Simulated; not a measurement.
# Li2S/CaF2: short-period superlattices

Aim: gap, minibands and decay constants of Li2S/CaF2 superlattices of several periods. The crystals are Li2S fluorite(111) and CaF2 fluorite(111), on a common net of side 3.967 Å (-1.8 % and +1.8 % against typed lattice constants near PBE's). Layer spacings come from each crystal relaxed along the normal on that net, and the joins take bond lengths estimated from both crystals. The stacks are then relaxed. The first steps treat the bulk crystals alone. LDA has lattice constants of its own, so the true strain differs.

Calculated with an electronic-structure code; LDA DFT, plane waves, PAW files, in the first sound run; inputs show where later runs differ.

## Step 1: The structure

It takes space group R-3m (No. 166, trigonal). The conventional cell has a = 3.967 Å, b = 3.967 Å, c = 10.011 Å, α = 90.00°, β = 90.00°, γ = 120.00°. Nearest to Li lie 4 S at 2.44 to 2.50 Å. Nearest to S lie 8 Li at 2.44 to 2.50 Å. Farther neighbours and most contacts between anions are not listed.

## Step 2: Relaxing along the normal, strain -0.0175, crystal Li2S fluorite(111)

The crystal is held to the common net and relaxed along the normal.

File input.yaml:

```yaml
crystal:
  lattice:
    - [3.967, 0.0, 0.0]
    - [-1.9835, 3.4355227768, 0.0]
    - [0.0, 0.0, 10.0110291223]
  atoms:
    - { symbol: Li, position: [0.0, 0.0, 0.0] }
    - { symbol: S, position: [0.3333333333, 0.6666666667, 0.0833333333] }
    - { symbol: Li, position: [0.6666666667, 0.3333333333, 0.1666666667] }
    - { symbol: Li, position: [0.3333333333, 0.6666666667, 0.3333333333] }
    - { symbol: S, position: [0.6666666667, 0.3333333333, 0.4166666667] }
    - { symbol: Li, position: [0.0, 0.0, 0.5] }
    - { symbol: Li, position: [0.6666666667, 0.3333333333, 0.6666666667] }
    - { symbol: S, position: [0.0, 0.0, 0.75] }
    - { symbol: Li, position: [0.3333333333, 0.6666666667, 0.8333333333] }
kpoints:
  mp_grid: { grid: [8, 8, 4] }
scf:
  occupations: { method: fixed }
  max_iter: 120
hamiltonian:
  xc: lda
output: {}
relax:
  f_tol: 0.01
  max_steps: 40
  cell: { fix: [a, b, angles] }
```

The run is started by

```sh
> dft run input.yaml --threads 4 --pin off --max-ram 10240MiB --backend cpu --events-out ev --progress --plain --runs-dir out
```

Numbers of over 12 decimals in the logs are rounded to 6 here.

Log:

```text
Engine: dft, x86_64-unknown-linux-gnu
Pseudopotentials: kind: paw
Pseudopotential: Li, paw, valence charge 3, recommended cutoff 420 eV (normal), Li.paw
Pseudopotential: S, paw, valence charge 6, recommended cutoff 420 eV (normal), S.paw
Functional definition: SPW92
  exchange = slater_x
  correlation = pw_c
Crystal: 9 atoms, lattice volume = 136.438 Å³
Basis set: ecut = 420 eV, 2709 PW (Γ)
Bands: 27, of which v1, the nominal top of the filled ones, is band 18 counted from 1 (17 counted from 0)
Symmetry: 36 space group operations
Space group: R-3m (ITA 166), of the structure as read, at distance tolerance 5.1e-5 Å
k-points: 35 of 256
Non-local potential: Li, projectors of the file, l = 0: 3, l = 1: 2, l = 2: 1
Non-local potential: S, projectors of the file, l = 0: 2, l = 1: 2, l = 2: 2
PAW form: soft (Blöchl's): semilocal exchange-correlation on the pseudo side does not see the compensation charge
PAW frozen core: S, regenerated for the run's functional, and the local potential with it (the file was generated under x = pbe(κ = 0.804, μ = 0.219515), c = pbe(β = 0.066725))
PAW one-centre angular grid: Li, 110 points (default); XC on 64 Gauss nodes
PAW one-centre angular grid: S, 110 points (default); XC on 64 Gauss nodes
Initial density: superposition of atomic densities (neutral atoms: chi_scale 0, normalization atom), corrected by the library's trained network
Initial wavefunctions: pseudopotential atomic-orbital guess
Functional: x = slater, c = lda
SCF iter   1: F=—  HF=-3831.133202 eV  |F-HF|=—  |Δ(HF+E_count)|=         —  Δρ=5.99e-3  dr2=2.96e-2  ethr=1.77e-3  ⟨swp⟩=5.1  Hψ=3602  notcnv=0  defer=202
preconditioner: auto → Resta (q_TF=auto, 2.185 Å⁻¹)  ε∞=3.3  [insulator: Δε(μ)=3.069 eV  Ē_g=10.224 eV  n_scr=24 (ndim 8)  ℏωp=15.6 eV  f_vac=0.001  ε∞_Penn≈3.3]
SCF iter   2: F=—  HF=-3831.103334 eV  |F-HF|=—  |Δ(HF+E_count)|=   2.99e-2  Δρ=2.95e-3  dr2=7.36e-3  ethr=8.21e-5  ⟨swp⟩=2.0  Hψ=1930  notcnv=0  defer=241
SCF iter   3: F=—  HF=-3831.097128 eV  |F-HF|=—  |Δ(HF+E_count)|=   6.21e-3  Δρ=4.43e-4  dr2=2.68e-4  ethr=2.04e-5  ⟨swp⟩=2.0  Hψ=1541  notcnv=0  defer=206
automatic band count: iteration 3 solves 26 bands in place of 27: the levels show a gap, and the empty bands left out lie too high to hold charge; the band table lists the bands solved (type scf.n_extra_bands for more)
SCF iter   4: F=—  HF=-3831.097096 eV  |F-HF|=—  |Δ(HF+E_count)|=   3.23e-5  Δρ=9.60e-5  dr2=1.34e-5  ethr=7.44e-7  ⟨swp⟩=2.1  Hψ=1085  notcnv=0  defer=96
SCF iter   5: F=—  HF=-3831.097095 eV  |F-HF|=—  |Δ(HF+E_count)|=   1.19e-6  Δρ=2.21e-5  dr2=6.21e-7  ethr=3.72e-8  ⟨swp⟩=2.0  Hψ=1223  notcnv=0  defer=79
SCF iter   6: F=-3831.097095 eV  HF=-3831.097095 eV  |F-HF|=1.43e-8  |Δ(HF+E_count)|=   4.35e-7  Δρ=3.76e-6  dr2=3.53e-8  ethr=2.78e-10  ⟨swp⟩=4.0  Hψ=2522  notcnv=0
SCF 1 converged in 6 iterations: F = -3831.097095 eV  dr2 = 3.53e-8
  greatest PAW one-centre occupation: 1.000 electrons in one spin orbital (limit 2), on the Li atom at site 8 (counted from 0), in its partial waves of l = 0
relax step   1: F+E_penalty+E_count = -3831.09709527 eV  Δ(F+E_penalty+E_count) = +0.000e0 eV  max|allowed force component| = 2.569e-2 eV/Å  Δτ_max = 0.0000 Å  P = -2.153 GPa  Ω = 136.438 Å³  fix = [a, b, alpha, beta, gamma]  reactions: a -1.482, b -1.482 GPa  (6 SCF iters, dr2 threshold 1.00e-7 eV, accepted)
Crystal: 9 atoms, lattice volume = 132.448 Å³
Basis set: ecut = 420 eV, 2577 PW (Γ)
Initial density: handed on by an earlier stage of this run
Initial wavefunctions: those handed on with the density
iter 1 solved again at ethr=4.28e-6 eV; its pass at ethr=3.10e-3 eV (dr2=1.54e-3 eV) is discarded
SCF iter   1: F=—  HF=-3831.151512 eV  |F-HF|=—  |Δ(HF+E_count)|=         —  Δρ=1.33e-3  dr2=1.68e-3  ethr=4.28e-6  ⟨swp⟩=2.4  Hψ=4036  notcnv=0  defer=30
automatic band count: iteration 1 solves 21 bands in place of 27: the levels show a gap, and the empty bands left out lie too high to hold charge; the band table lists the bands solved (type scf.n_extra_bands for more)
preconditioner: auto → Resta (q_TF=auto, 2.196 Å⁻¹)  ε∞=4.1  [insulator: Δε(μ)=3.112 eV  Ē_g=8.949 eV  n_scr=24 (ndim 8)  ℏωp=15.8 eV  f_vac=0.000  ε∞_Penn≈4.1]
SCF iter   2: F=—  HF=-3831.151459 eV  |F-HF|=—  |Δ(HF+E_count)|=   5.34e-5  Δρ=7.46e-4  dr2=5.97e-4  ethr=4.28e-6  ⟨swp⟩=1.0  Hψ=735  notcnv=0  defer=16
SCF iter   3: F=—  HF=-3831.151483 eV  |F-HF|=—  |Δ(HF+E_count)|=   2.41e-5  Δρ=1.09e-4  dr2=3.04e-5  ethr=1.66e-6  ⟨swp⟩=2.0  Hψ=1149  notcnv=0  defer=11
SCF iter   4: F=—  HF=-3831.151481 eV  |F-HF|=—  |Δ(HF+E_count)|=   2.64e-6  Δρ=3.91e-5  dr2=2.38e-6  ethr=8.45e-8  ⟨swp⟩=2.0  Hψ=1048  notcnv=0  defer=11
SCF iter   5: F=-3831.151481 eV  HF=-3831.151481 eV  |F-HF|=3.61e-9  |Δ(HF+E_count)|=   6.90e-7  Δρ=8.15e-6  dr2=9.32e-8  ethr=2.50e-9  ⟨swp⟩=4.0  Hψ=2446  notcnv=0
SCF 2 converged in 5 iterations: F = -3831.151481 eV  dr2 = 9.32e-8
relax step   2: F+E_penalty+E_count = -3831.15148122 eV  Δ(F+E_penalty+E_count) = -5.439e-2 eV  max|allowed force component| = 6.709e-2 eV/Å  Δτ_max = 0.0183 Å  P = -1.018 GPa  Ω = 132.448 Å³  energy of the carried Pulay correction = +1.636e-4 eV  fix = [a, b, alpha, beta, gamma]  reactions: a -0.919, b -0.919 GPa  (5 SCF iters, dr2 threshold 9.00e-7 eV, accepted)
Crystal: 9 atoms, lattice volume = 130.547 Å³
iter 1 solved again at ethr=1.13e-5 eV; its pass at ethr=3.10e-3 eV (dr2=4.07e-3 eV) is discarded
SCF iter   1: F=—  HF=-3831.161118 eV  |F-HF|=—  |Δ(HF+E_count)|=         —  Δρ=1.45e-3  dr2=4.03e-3  ethr=1.13e-5  ⟨swp⟩=2.2  Hψ=3691  notcnv=0  defer=30
automatic band count: iteration 1 solves 21 bands in place of 27: the levels show a gap, and the empty bands left out lie too high to hold charge; the band table lists the bands solved (type scf.n_extra_bands for more)
preconditioner: auto → Resta (q_TF=auto, 2.201 Å⁻¹)  ε∞=4.1  [insulator: Δε(μ)=3.118 eV  Ē_g=8.999 eV  n_scr=24 (ndim 8)  ℏωp=15.9 eV  f_vac=0.000  ε∞_Penn≈4.1]
SCF iter   2: F=—  HF=-3831.159921 eV  |F-HF|=—  |Δ(HF+E_count)|=   1.20e-3  Δρ=8.14e-4  dr2=1.45e-3  ethr=1.12e-5  ⟨swp⟩=1.0  Hψ=736  notcnv=0  defer=13
SCF iter   3: F=—  HF=-3831.159317 eV  |F-HF|=—  |Δ(HF+E_count)|=   6.04e-4  Δρ=1.35e-4  dr2=1.67e-5  ethr=4.03e-6  ⟨swp⟩=2.1  Hψ=1234  notcnv=0  defer=31
SCF iter   4: F=—  HF=-3831.159314 eV  |F-HF|=—  |Δ(HF+E_count)|=   2.76e-6  Δρ=2.91e-5  dr2=9.78e-7  ethr=4.64e-8  ⟨swp⟩=2.0  Hψ=1307  notcnv=0  defer=7
SCF iter   5: F=-3831.159314 eV  HF=-3831.159314 eV  |F-HF|=1.04e-8  |Δ(HF+E_count)|=   3.34e-7  Δρ=4.52e-6  dr2=2.64e-8  ethr=2.50e-9  ⟨swp⟩=4.0  Hψ=2455  notcnv=0
SCF 3 converged in 5 iterations: F = -3831.159314 eV  dr2 = 2.64e-8
relax step   3: F+E_penalty+E_count = -3831.15931385 eV  Δ(F+E_penalty+E_count) = -7.833e-3 eV  max|allowed force component| = 1.956e-2 eV/Å  Δτ_max = 0.0165 Å  P = -0.390 GPa  Ω = 130.547 Å³  energy of the carried Pulay correction = +2.434e-4 eV  fix = [a, b, alpha, beta, gamma]  reactions: a -0.776, b -0.776 GPa  (5 SCF iters, dr2 threshold 9.00e-7 eV, accepted)
[...]
relax step   4: F+E_penalty+E_count = -3831.15997836 eV  Δ(F+E_penalty+E_count) = -6.645e-4 eV  max|allowed force component| = 8.042e-4 eV/Å  Δτ_max = 0.0031 Å  P = -0.536 GPa  Ω = 130.957 Å³  energy of the carried Pulay correction = +2.261e-4 eV  fix = [a, b, alpha, beta, gamma]  reactions: a -0.810, b -0.810 GPa  (4 SCF iters, dr2 threshold 3.64e-7 eV, accepted)
Initial wavefunctions: pseudopotential atomic-orbital guess (no wavefunctions were taken with the density)
iter 1 solved again at ethr=4.83e-8 eV; its pass at ethr=3.10e-3 eV (dr2=1.74e-5 eV) is discarded
SCF iter   1: F=—  HF=-3831.159735 eV  |F-HF|=—  |Δ(HF+E_count)|=         —  Δρ=2.36e-5  dr2=9.06e-8  ethr=4.83e-8  ⟨swp⟩=3.1  Hψ=5760  notcnv=0  defer=234
preconditioner: auto → Resta (q_TF=auto, 2.200 Å⁻¹)  ε∞=3.3  [insulator: Δε(μ)=3.095 eV  Ē_g=10.422 eV  n_scr=24 (ndim 8)  ℏωp=15.9 eV  f_vac=0.000  ε∞_Penn≈3.3]
SCF iter   2: F=—  HF=-3831.159735 eV  |F-HF|=—  |Δ(HF+E_count)|=   3.24e-7  Δρ=1.24e-5  dr2=2.76e-8  ethr=2.52e-10  ⟨swp⟩=2.1  Hψ=1173  notcnv=0  defer=165
SCF iter   3: F=—  HF=-3831.159735 eV  |F-HF|=—  |Δ(HF+E_count)|=   4.24e-8  Δρ=6.50e-7  dr2=5.11e-10  ethr=7.68e-11  ⟨swp⟩=1.9  Hψ=1378  notcnv=0  defer=165
SCF iter   4: F=-3831.159735 eV  HF=-3831.159735 eV  |F-HF|=5.46e-12  |Δ(HF+E_count)|=  1.02e-10  Δρ=1.43e-7  dr2=3.26e-11  ethr=1.00e-12  ⟨swp⟩=4.0  Hψ=2694  notcnv=0
SCF 5 converged in 4 iterations: F = -3831.159735 eV  dr2 = 3.26e-11
relax step   5: F+E_penalty+E_count = -3831.15973534 eV  Δ(F+E_penalty+E_count) = +2.430e-4 eV  max|allowed force component| = 8.147e-4 eV/Å  Δτ_max = 0.0000 Å  P = -0.536 GPa  Ω = 130.957 Å³  fix = [a, b, alpha, beta, gamma]  reactions: a -0.810, b -0.810 GPa  stress off target by 1.26e-2 GPa on what of the cell is left free  SCF on the basis re-selected at this cell (its energy is not comparable with the rows above)  (4 SCF iters)
basis re-selected at this cell: Δ(F+E_penalty+E_count) = +2.430e-4 eV, ΔP = +0.001 GPa vs the last step (what re-selecting the basis moved, of the pressure what is left beyond the Pulay correction that the steps carried, after the strain that the cell walked since its last selection, with what the two solves' SCF thresholds leave and, on support functions, any second-order correction that the steps lacked; it is no m [...]
SCF converged after 4 iterations
Free energy (F): -3831.159735 eV
Harris-Foulkes:  -3831.159735 eV  (|F-HF|=5.46e-12)
Internal energy: -3831.159735 eV  (E = F + TS)
E sigma→0 (E₀):  -3831.159735 eV
Fermi energy:    2.591819 eV
--- Per-component energies (eV) ---
  E_band       = -515.405980
  E_kinetic    = 461.772939
  E_local      = -1075.644804  (includes V_loc(G=0)·N_el)
  E_nonlocal   = -109.806482
  E_hartree    = 323.703517
  E_xc         = -357.952568
  E_vxc        = -353.416382  (∫ρ·V_xc dr)
  E_paw        = -1817.995349  (= ΣΔE_a)
  E_vpaw       = -85.718377  (= ΣTr[D̂ρ^β])
  E_aug_tail   = 0.000051  (compensation charges beyond the density's cutoff)
  E_ewald      = -1255.696631
  E_core_change = 0.459593  (= ΣΔE_core)
  E_smearing   = -0.000000  (= −TS)
  E_closure    = 0.000000  (closes the sum)
  Σ components = -3831.159735   (vs F -3831.159735, Δ=0.00e0)
--- Forces (eV/Å), atoms counted from 1 ---
  atom   1  Li    -0.00000000    -0.00000000     0.00081472
  atom   2  S      0.00000000    -0.00000000     0.00000000
  atom   3  Li     0.00000000     0.00000000    -0.00081472
  atom   4  Li     0.00000000    -0.00000000     0.00081472
  atom   5  S      0.00000000     0.00000000     0.00000000
  atom   6  Li     0.00000000     0.00000000    -0.00081472
  atom   7  Li     0.00000000    -0.00000000     0.00081472
  atom   8  S      0.00000000    -0.00000000     0.00000000
  atom   9  Li     0.00000000     0.00000000    -0.00081472
  max |Σ_I F_I| component: 7.09e-17 eV/Å
--- Stress (GPa, compression-positive) ---
       -0.809547       0.000000      -0.000000
       -0.000000      -0.809547      -0.000000
       -0.000000      -0.000000       0.012566
  P = ⅓ Tr σ = -0.5355 GPa (-5.355 kbar)
--- Relaxed structure (4 steps of the walk, 4 accepted, 1 SCFs on fresh bases) ---
  F+E_penalty+E_count = -3831.15973534 eV   max|allowed force component| = 8.147e-4 eV/Å   (the final SCF, on the basis selected at the relaxed cell)
  cell:  # Å, volume = 130.9572 Å³
    - [3.967000, 0, 0]
    - [-1.983500, 3.435523, 0]
    - [0, 0, 9.608914]
  atoms:
    - { symbol: Li, position: [0, 0, 0.00049457] }
    - { symbol: S, position: [0.333333, 0.666667, 0.083333] }
    - { symbol: Li, position: [0.666667, 0.333333, 0.166172] }
    - { symbol: Li, position: [0.333333, 0.666667, 0.333828] }
    - { symbol: S, position: [0.666667, 0.333333, 0.416667] }
    - { symbol: Li, position: [0, 0, 0.499505] }
    - { symbol: Li, position: [0.666667, 0.333333, 0.667161] }
    - { symbol: S, position: [0, 0, 0.750000] }
    - { symbol: Li, position: [0.333333, 0.666667, 0.832839] }
```

It took 2.4 s on 4 threads of AMD EPYC 9R45, shared host; peak memory 0.53 GiB; 8.7 s of CPU time.

Step by step:

```csv
step,energy less that of the first step (eV),largest force component (eV/Å),pressure (GPa),volume (Å³)
1,0.0000,0.0257,-2.15,136.44
2,-0.0544,0.0671,-1.02,132.45
3,-0.0622,0.0196,-0.39,130.55
4,-0.0629,0.0008,-0.54,130.96
5*,-0.0626,0.0008,-0.54,130.96
```

Relaxation steps marked * repeat the geometry before them on a plane-wave basis chosen anew for their cell, so energy and pressure can jump there.

The run keeps the 36 symmetry operations that it works with, so distortions that break them were not tested.

```csv
"conventional cell, symmetrised",before,after,change
a (Å),3.967,3.967,-0.0 %
b (Å),3.967,3.967,-0.0 %
c (Å),10.011,9.609,-4.0 %
volume (Å³/atom),15.16,14.55,-4.0 %
```

Numbers from this step:

| Item | Value |
| --- | --- |
| free energy | -3831.1597 eV |
| Fermi energy | 2.592 eV |
| pressure | -0.5355 GPa |

The relaxation ends with a largest force component of 8.1e-4 eV/Å.

## Step 3: Band edges, strain -0.0175, crystal Li2S fluorite(111)

The band edges of this cell are searched, off the mesh as well.

File input.yaml:

```yaml
crystal:
  lattice:
    - [3.967, 0.0, 0.0]
    - [-1.9835, 3.4355227768, 0.0]
    - [0.0, 0.0, 9.6089138633]
  atoms:
    - { symbol: Li, position: [0.0, 0.0, 0.0004945704] }
    - { symbol: S, position: [0.3333333333, 0.6666666667, 0.0833333333] }
    - { symbol: Li, position: [0.6666666667, 0.3333333333, 0.1661720963] }
    - { symbol: Li, position: [0.3333333333, 0.6666666667, 0.3338279037] }
    - { symbol: S, position: [0.6666666667, 0.3333333333, 0.4166666667] }
    - { symbol: Li, position: [0.0, 0.0, 0.4995054296] }
    - { symbol: Li, position: [0.6666666667, 0.3333333333, 0.667161237] }
    - { symbol: S, position: [0.0, 0.0, 0.75] }
    - { symbol: Li, position: [0.3333333333, 0.6666666667, 0.832838763] }
kpoints:
  mp_grid: { grid: [8, 8, 4] }
  band_path: { path: [VBM, CBM], npoints: 24 }
scf:
  occupations: { method: fixed }
  max_iter: 120
hamiltonian:
  xc: lda
output:
  eigenvalues: true
checkpoint:
  write: Li2S.run
  compress: false
  write_wavefunctions: false
```

Log:

```text
[...]
Crystal: 9 atoms, lattice volume = 130.957 Å³
Basis set: ecut = 420 eV, 2577 PW (Γ)
Bands: 27, of which v1, the nominal top of the filled ones, is band 18 counted from 1 (17 counted from 0)
Symmetry: 36 space group operations
[...]
k-points: 35 of 256
[...]
SCF iter   1: F=—  HF=-3831.195929 eV  |F-HF|=—  |Δ(HF+E_count)|=         —  Δρ=6.16e-3  dr2=2.95e-2  ethr=1.77e-3  ⟨swp⟩=5.2  Hψ=3648  notcnv=0  defer=199
[...]
SCF iter   6: F=-3831.159735 eV  HF=-3831.159735 eV  |F-HF|=1.63e-8  |Δ(HF+E_count)|=   3.15e-7  Δρ=3.66e-6  dr2=2.90e-8  ethr=2.78e-10  ⟨swp⟩=8.7  Hψ=4148  notcnv=0
SCF 1 converged in 6 iterations: F = -3831.159735 eV  dr2 = 2.90e-8
[...]
NSCF: frozen V_eff on 34 k-points
[...]
SCF converged after 6 iterations
Free energy (F): -3831.159735 eV
[...]
Internal energy: -3831.159735 eV  (E = F + TS)
E sigma→0 (E₀):  -3831.159735 eV
Fermi energy:    2.591852 eV
[...]
--- Band table (eV; the first three rows and the last of 35) ---
  k-point 0: bands = [... 14 lower, 2.0837, 2.5469, 2.5469, 2.5919, 6.9117, 8.3340, 8.3340, 8.5372, ... 5 higher]
  k-point 1: bands = [... 14 lower, 2.2207, 2.2720, 2.4981, 2.4981, 7.1191, 7.9525, 8.6209, 8.6609, ... 5 higher]
  k-point 2: bands = [... 14 lower, 2.3736, 2.3736, 2.3736, 2.3736, 7.5327, 7.5327, 8.7305, 8.8868, ... 5 higher]
  k-point 34: bands = [... 14 lower, 1.1105, 1.1105, 1.2174, 1.5590, 7.8222, 7.8222, 8.3229, 9.2340, ... 5 higher]
```

The job ended after 2.2 s (4 threads; peak memory 0.49 GiB; 8 s of CPU time).

This step gave:

| Quantity | Value |
| --- | --- |
| gap on the k-mesh | 3.095 eV |
| gap on path | 3.095 eV, by band count; negative where bands overlap |
| edge places on path | 0, 0.9144 1/A along the path |

The electronic bands at the labelled points (eV, zero at the Fermi level (highest filled level under fixed occupations); v1 is the highest filled band, c1 the lowest empty one):

```csv
point,v4,v3,v2,v1,c1,c2,c3,c4
VBM,-0.51,-0.04,-0.04,0.00,4.32,5.74,5.74,5.95
halfway,-1.22,-0.66,-0.51,-0.31,4.49,5.34,5.95,6.61
CBM,-1.06,-1.06,-0.91,-0.91,3.10,5.50,5.50,7.07
```

The searched edges give 3.10 eV, as on the mesh.

(Continued in part 2 of 5.)

[Logs are printed without paths, hosts, clocks, repeated set-up lines and the standing remarks that a program may print on its own settings, such as how far it seeks lower states.]

[Hosts, paths, dates, database ids (printed as entryN), source tags and the programs' standing remarks are cut or masked in the printed files.]
